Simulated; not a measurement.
# ReS2 monolayer (2H): following an unstable mode

Which phase does ReS2 monolayer (2H) fall into along its unstable mode, and how much energy does it gain?

Method: DFT PBEsol, scalar-relativistic, plane waves, PAW; PAW set soft_1.

Most raw output is cut from this account.

### 1. The structure

The cell holds 3 atoms: 1 Re and 2 S. Its edges and angles: a = 3.002 Å, b = 3.002 Å, c = 30.000 Å, α = 90.0°, β = 90.0°, γ = 120.0°. Vacuum lies along c.

### 2. The dispersion

The cell comes from relaxations at this level that are not shown. Stability and thermal properties need the whole zone. Linear response on a 6×6×1 q mesh gives force constants as far as a supercell of that size would.

Input file input.yaml:

```yaml
crystal:
  lattice:
    - [3.0023789266, 0.0, 0.0]
    - [-1.5011894633, 2.6001364222, 0.0]
    - [0.0, 0.0, 30.0]
  atoms:
    - { symbol: Re, position: [0.3333333333, 0.6666666667, 0.3333333333] }
    - { symbol: S, position: [0.6666666667, 0.3333333333, 0.3888524246] }
    - { symbol: S, position: [0.6666666667, 0.3333333333, 0.2778142421] }
  periodic: [true, true, false]
kpoints:
  mp_grid: { grid: [18, 18, 1] }
hamiltonian:
  xc: pbesol
  pseudopotentials: { kind: paw, paw: { folder: soft_1 }, xc_functional: pbe }
scf:
  occupations: { method: methfessel_paxton, width: 0.2 }
output:
  eigenvalues: true
phonons:
  method: dfpt
  qmesh: [6, 6, 1]
  temperatures: { t_max: 1000, t_step: 50 }
  qpath:
    path:
      - [0.0, 0.0, 0.0]
      - [0.5, 0.0, 0.0]
      - [0.33333333, 0.33333333, 0.0]
      - [0.0, 0.0, 0.0]
    npoints: 10
```

Command:

```
> dft run input.yaml --threads 4 --pin off --max-ram 16384MiB --backend cpu --events-out ev --progress --plain --runs-dir out
```

Elapsed: 16 min, on 4 threads of Arm Neoverse V1, shared host; peak memory 3 GiB.

Numbers from this step:

```yaml
gap_on_the_k_mesh: 0 eV
sum_rule_residual_before_enforcement: 4.03e-5 eV/Å²
lowest_frequency_on_the_path: -221.0 cm⁻¹
point_group: -6m2
highest_frequency_on_the_path_or_at_a_solved_wavevector: 383.0 cm⁻¹
area_per_atom: 2.602 Å²
highest_optical_mode_at_the_zone_centre_no_lo_to_term: 383.0 cm⁻¹
lowest_optical_zone_centre_mode: 241.8 cm⁻¹
lowest_mode_on_the_q_mesh_acoustic_modes_at_gamma_apart: -221.0 cm⁻¹
```

Frequencies (cm⁻¹) solved at each irreducible wavevector; negative means imaginary. Frequencies by wavevector, by row:

```csv
q in reciprocal lattice units,star,mode 1,mode 2,mode 3,mode 4,mode 5,mode 6,mode 7,mode 8,mode 9
0 0 0,1,0,0,0,241.8,258.4,258.4,317.3,317.3,383
0 0.1667 0,6,43.9,65,89.9,238.7,264.4,301.9,307.8,313.8,359.8
0 0.3333 0,6,-115.4,77,122.9,254.9,270.8,292.4,294.8,295.3,334.1
0 -0.5 0,3,-221,-36.2,156.5,242.3,276.1,285.4,293.5,314.5,346.4
0.1667 0.1667 0,6,-57.5,98.3,102.6,251.6,269.1,279.5,301.8,310,328.9
0.1667 0.3333 0,12,-147.2,82,145.8,253.5,283.7,292.6,295.6,313.4,334.4
0.3333 0.3333 0,2,-130.9,69.1,155.1,279.3,283.3,291.9,297.6,312.2,327.6
```

Interpolated from a 6×6×1 q mesh. The phonon branches at the labelled points (cm⁻¹):

```csv
point,branch 1,branch 2,branch 3,branch 4,branch 5,branch 6,branch 7,branch 8,branch 9
Γ,0,0,0,242,258,258,317,317,383
halfway,66,78,85,252,268,292,303,303,340
M,-221,-36,156,242,276,285,294,314,346
halfway,-165,63,154,255,287,292,294,318,339
K,-131,69,155,279,283,292,298,312,328
halfway,-58,98,103,252,269,280,302,310,329
Γ,0,0,0,242,258,258,317,317,383
```

Symmetry leaves 7 wavevectors to solve. The lowest mode among them, the acoustic zeros apart, lies at q = (0, -0.5, 0) and is imaginary, 221.0i cm⁻¹, so the energy falls along it.

### 3. The mode frozen in, largest atomic shift 0 Å

The mode followed lies at q = (0.333, 0.333, 0) with frequency 130.9i cm⁻¹, one of the unstable modes though not the softest. At small amplitude the distorted cell has space group no. 189 by a symmetry search on the positions. The undistorted cell that holds it gives the zero of energy on the same k mesh.

System of this step: ReS2 monolayer (2H). The cell holds 9 atoms: 3 Re and 6 S. Its edges and angles: a = 5.200 Å, b = 5.200 Å, c = 30.000 Å, α = 90.0°, β = 90.0°, γ = 60.0°. It derives from ReS2. Vacuum lies along c.

Input file input.yaml:

```yaml
crystal:
  lattice:
    - [0.0, -5.2002728444, 0.0]
    - [-4.5035683899, -2.6001364221, 0.0]
    - [0.0, 0.0, -30.0]
  atoms:
    - { symbol: Re, position: [0.3333333333, 0.6666666667, 0.6666666667] }
    - { symbol: Re, position: [1.0, 0.3333333333, 0.6666666667] }
    - { symbol: Re, position: [0.6666666667, 0.0, 0.6666666667] }
    - { symbol: S, position: [0.6666666667, 0.3333333333, 0.6111475754] }
    - { symbol: S, position: [0.3333333333, 1.0, 0.6111475754] }
    - { symbol: S, position: [0.0, 0.6666666667, 0.6111475754] }
    - { symbol: S, position: [0.6666666667, 0.3333333333, 0.7221857579] }
    - { symbol: S, position: [0.3333333333, 1.0, 0.7221857579] }
    - { symbol: S, position: [0.0, 0.6666666667, 0.7221857579] }
  periodic: [true, true, false]
kpoints:
  mp_grid: { grid: [9, 9, 1] }
hamiltonian:
  xc: pbesol
  pseudopotentials: { kind: paw, paw: { folder: soft_1 }, xc_functional: pbe }
scf:
  occupations: { method: methfessel_paxton, width: 0.2 }
output:
  forces: true
  stress: true
  eigenvalues: true
```

Elapsed: 12 s, on 4 threads; peak memory 1.2 GiB.

This run has no spin polarisation although its electron count is odd.

Numbers from this step:

```yaml
energy_from_the_undistorted_cell: 0 meV/atom
```

### 4. The mode frozen in, largest atomic shift 0.14 Å

The atoms are moved along the unstable eigenvector, the largest shift by 0.14 Å, with the cell fixed.

input.yaml, the sections that differ from step 3:

```yaml
crystal:
  lattice:
    - [0.0, -5.2002728444, 0.0]
    - [-4.5035683899, -2.6001364221, 0.0]
    - [0.0, 0.0, -30.0]
  atoms:
    - { symbol: Re, position: [0.3333327183, 0.6397453099, 0.6666666667] }
    - { symbol: Re, position: [0.9730790912, 0.3602534326, 0.6666666667] }
    - { symbol: Re, position: [0.6935881905, 2.809e-07, 0.6666666667] }
    - { symbol: S, position: [0.6666665246, 0.3333336023, 0.6088750665] }
    - { symbol: S, position: [0.3333337444, 0.9999995889, 0.6156925531] }
    - { symbol: S, position: [-2.69e-07, 0.6666668088, 0.6088750242] }
    - { symbol: S, position: [0.6666665246, 0.3333336023, 0.7244582669] }
    - { symbol: S, position: [0.3333337444, 0.9999995889, 0.7176407802] }
    - { symbol: S, position: [-2.69e-07, 0.6666668088, 0.7244583092] }
  periodic: [true, true, false]
# kpoints, hamiltonian, scf, output: as in step 3
```

Elapsed: 13 s, on 4 threads; peak memory 1.2 GiB; 50 s of CPU time.

This step gave:

```yaml
energy_from_the_undistorted_cell: -14.81 meV/atom
```

The energy, extrapolated to zero smearing, is -14.81 meV/atom against the undistorted cell.

### 5. Energy along the mode, all amplitudes (two of the runs are shown above)

An imaginary frequency means negative curvature, so the energy should fall and then rise again as anharmonic terms take over.

Numbers from this step:

* depth at the lowest point sampled: 14.81 meV/atom
* largest atomic shift at that point: 0.14 Å

Energy from the parent against largest shift of an atom, one sign:

```csv
"largest shift of an atom, one sign (Å)",energy from the parent (meV/atom)
0.000,0
0.040,-3.85
0.080,-10.3
0.140,-14.8
0.220,-7.25
0.320,44.5
```

Displacement at unit largest shift by atom:

```csv
atom,x (Å),y (Å),z (Å),size
Re1,0.87,0.50,0.00,1.00
Re2,-0.87,0.50,0.00,1.00
Re3,0.00,-1.00,0.00,1.00
S4,0.00,0.00,0.49,0.49
S5,0.00,0.00,-0.97,0.97
S6,0.00,0.00,0.49,0.49
S7,0.00,0.00,-0.49,0.49
S8,0.00,0.00,0.97,0.97
S9,0.00,0.00,-0.49,0.49
```

The lowest of the steps tried is at 0.14 Å, 14.8 meV/atom below the parent; the bottom of the well need not coincide with a step.

### 6. Relaxation from the frozen mode

Starting from the lowest point found, all atoms and the cell are let go, so that strain and other modes of the same symmetry can join in.

input.yaml, as its differences from that of step 4:

```diff
@@ -27 +27,6 @@
   eigenvalues: true
+relax:
+  adjacent_minimum: "off"
+  f_tol: 0.002
+  max_steps: 120
+  cell: { stress_2d_tol: 0.005 }
```

The job ended after 2.7 min (4 threads; peak memory 1.3 GiB; 10 min of CPU time).

The steps of the relaxation:

```csv
step,energy less that of the first step (eV),largest force component (eV/Å),volume (Å³)
1,0.0000,0.3590,702.59
2,-0.1372,0.4951,732.22
3,0.0601,1.2667,759.88
4,-0.1906,0.0968,738.47
5,-0.1936,0.0566,745.23
6,-0.1945,0.0373,742.74
7,-0.1946,0.0035,743.14
8,-0.1946,0.0002,743.09
9*,-0.1979,0.0008,743.09
10,-0.1979,0.0003,743.24
11*,-0.1979,0.0003,743.24
```

Relaxation steps marked * repeat the geometry before them on a plane-wave basis chosen anew for their cell, so energy and pressure can jump there. Relaxation step 3 was tried and not accepted.

The run keeps the 12 symmetry operations that it works with, so distortions that break them were not tested.

```csv
cell as run,before,after,change
a (Å),5.200,5.349,+2.9 %
b (Å),5.200,5.349,+2.9 %
```

The atoms that moved most (Å, along periodic axes as changes of fractional coordinates times the final cell, across vacuum about the mean position):

```csv
atom,dx,dy,dz,length
S5,0.000,0.000,-0.139,0.139
S8,0.000,0.000,0.139,0.139
Re2,-0.048,0.028,0.000,0.055
Re1,0.048,0.028,0.000,0.055
Re3,0.000,-0.055,0.000,0.055
S9,0.000,0.000,0.048,0.048
S6,0.000,0.000,-0.048,0.048
S7,0.000,0.000,0.048,0.048
```

Numbers from this step:

```yaml
area_per_atom: 2.753 Å²
```

The distorted start has space group P-62m; the relaxation ends in P-62m.

### 7. The new phase in its own primitive cell

The relaxed structure is symmetrised, reduced to its primitive cell and relaxed tightly, as its phonons need.

input.yaml, the sections that differ from step 6:

```yaml
crystal:
  lattice:
    - [-1.0e-10, -5.3485654978, 0.0]
    - [-4.6319935949, -2.6742827488, 0.0]
    - [0.0, 0.0, -30.0]
  atoms:
    - { symbol: Re, position: [0.3333333333, 0.6294380574, 0.6666666667] }
    - { symbol: Re, position: [0.9627713907, 0.3705619426, 0.6666666667] }
    - { symbol: Re, position: [0.7038952759, 0.0, 0.6666666667] }
    - { symbol: S, position: [0.6666666667, 0.3333333333, 0.6104846089] }
    - { symbol: S, position: [0.3333333333, 1.0, 0.6203423793] }
    - { symbol: S, position: [0.0, 0.6666666667, 0.6104846089] }
    - { symbol: S, position: [0.6666666667, 0.3333333333, 0.7228487244] }
    - { symbol: S, position: [0.3333333333, 1.0, 0.712990954] }
    - { symbol: S, position: [0.0, 0.6666666667, 0.7228487244] }
  periodic: [true, true, false]
relax:
  adjacent_minimum: "off"
  f_tol: 0.001
  max_steps: 60
  cell: { stress_2d_tol: 0.002 }
# kpoints, hamiltonian, scf, output: as in step 6
```

Run time: 34 s. Hardware: 4 threads; peak memory 1.3 GiB; 2.2 min of CPU time.

Little changed from the start: no atom moved by 0.005 Å and no cell edge by 0.1 %.

The largest force component left is 0.34 meV/Å, within the tolerances set.

### 8. Modes of the new phase, k-mesh 9×9×1

A relaxed structure may still be a saddle point, so its zone-centre modes are computed. No field response is asked, since the mesh shows no gap.

input.yaml, as its differences from that of step 7:

```diff
@@ -24,9 +24,4 @@
 output:
-  forces: true
-  stress: true
   eigenvalues: true
-relax:
-  adjacent_minimum: "off"
-  f_tol: 0.001
-  max_steps: 60
-  cell: { stress_2d_tol: 0.002 }
+phonons:
+  method: dfpt
```

Elapsed: 8.3 min, on 4 threads; peak memory 4.7 GiB.

Numbers from this step:

| Item | Value |
| --- | --- |
| sum-rule residual before enforcement | 1.17e-4 eV/Å² |
| highest optical mode at the zone centre (no LO-TO term) | 391.4 cm⁻¹ |
| lowest optical zone-centre mode | -122.6 cm⁻¹ |

Patterns of degenerate modes are one choice out of their space. Modes at Γ, with each element's share of the kinetic energy (negative means imaginary):

```csv
mode,frequency (cm⁻¹),symmetry,Re %,S %
1,-122.6,A2',94,6
2,-32.9,E',81,19
3,-32.9,E',81,19
4,0.0,acoustic,74,26
5,0.0,acoustic,74,26
6,0.0,acoustic,74,26
7,141.3,E'',72,28
8,141.3,E'',72,28
9,141.8,A1',86,14
10,256.5,A2'',3,97
11,259.8,E'',6,94
12,259.8,E'',6,94
13,281.5,E',21,79
14,281.5,E',21,79
15,289.6,E'',3,97
16,289.6,E'',3,97
17,316.5,E',4,96
18,316.5,E',4,96
19,320.9,A2'',23,77
20,325.5,E'',19,81
21,325.5,E'',19,81
22,332.6,A2',6,94
23,336.4,A1',12,88
24,340.3,A1'',0,100
25,346.1,E',20,80
26,346.1,E',20,80
27,391.4,A1',3,97
```

Displacements in mode 1 (-122.6 cm⁻¹), the largest set to 1:
```
Re1 -0.50  0.87  0.00
Re2 -0.50 -0.87  0.00
Re3  1.00  0.00  0.00
S4   0.00  0.00 -0.52
S5   0.00  0.00  0.00
S6   0.00  0.00  0.52
S7   0.00  0.00  0.52
S8   0.00  0.00  0.00
S9   0.00  0.00 -0.52
```

Displacements in mode 12 (259.8 cm⁻¹), the largest set to 1:
```
Re1  0.00  0.00 -0.09
Re2  0.00  0.00 -0.10
Re3  0.00  0.00  0.20
S4   0.18  1.00  0.00
S5  -0.02  0.80  0.00
S6  -0.24  0.99  0.00
S7  -0.18 -1.00  0.00
S8   0.02 -0.80  0.00
S9   0.24 -0.99  0.00
```

Before it was imposed, the acoustic sum rule was missed by 1.2e-4 eV/Å². Small misses are needed for a sound result but don't prove that mesh and cutoff are converged. The lowest optical mode is imaginary, 122.6i cm⁻¹, so the energy falls along it.

### 9. The phases reached

The phases reached along the modes that were followed are set side by side.

Energies are those of the first relaxation, on the mesh of the frozen mode; space group, volume and gap are those of the last relaxation. Phases, by row:

```csv
mode frozen in,space group,energy from parent (meV/atom),volume (Å³/atom),gap on mesh (eV),lowest zone-centre optical mode (cm⁻¹),largest shift (Å)
parent,P-6m2,0,78.07,0,–,–
"q = (0, -0.5, 0), 221i cm⁻¹",Pmm2,-107.4,84.19,0,143.3,0.272
"q = (0.333, 0.333, 0), 131i cm⁻¹",P-62m,-36.55,82.58,0,-122.6,0.276
```

### 10. What came out

| Quantity | Value |
| --- | --- |
| unstable mode of the parent | q = (0.333, 0.333, 0), 131i cm⁻¹ |
| depth at the lowest point sampled | 14.8 meV/atom |
| largest atomic shift at that point | 0.14 Å |
| space group reached (within 0.01 Å) | P-62m |
| energy gained over the parent (first relaxation, on the mesh of the frozen mode) | 36.6 meV/atom |
| area per atom, phase reached | 2.75 Å² |
| lowest optical zone-centre mode, phase reached | -123 cm⁻¹ |
| highest optical mode at the zone centre (no LO-TO term), phase reached | 391 cm⁻¹ |

Along this mode the structure falls into P-62m, 36.6 meV/atom below the parent. At the parent's cell the well is 14.81 meV/atom deep on the steps tried, with its lowest point at a shift of 0.14 Å. Relaxing atoms and cell changes the gain by +21.74 meV/atom against the lowest step (energies at zero smearing). The new phase still has an imaginary mode at the zone centre of its cell, so it is a saddle point on the way to a lower structure. Of the 2 patterns followed to their end from this parent, this one ends 70.8 meV/atom above the lowest, Pmm2. Each path keeps the symmetry of its pattern, so a lower phase may lie along a pattern not tried. With no gap, or one that is small against the smearing, the frequencies hang on the k mesh and the smearing, most of all near Kohn anomalies. The phonon runs are without spin polarisation, although the cell has an odd electron count. In a sheet or slab the interpolated bending branch near Γ is rough, since the rotational sum rule isn't imposed. Spin-orbit coupling is left out, which can matter for the heavy elements here. The PAW files were made for PBE and serve the other functionals too. A phonon run warned that its eigensolver left some bands unconverged in a pass. The starting cell was built on a prototype and not taken from a measurement.

[Logs are printed without paths, hosts, clocks, repeated set-up lines and the standing remarks that a program may print on its own settings, such as how far it seeks lower states.]

[Hosts, paths, dates, database ids (printed as entryN), source tags and the programs' standing remarks are cut or masked in the printed files.]
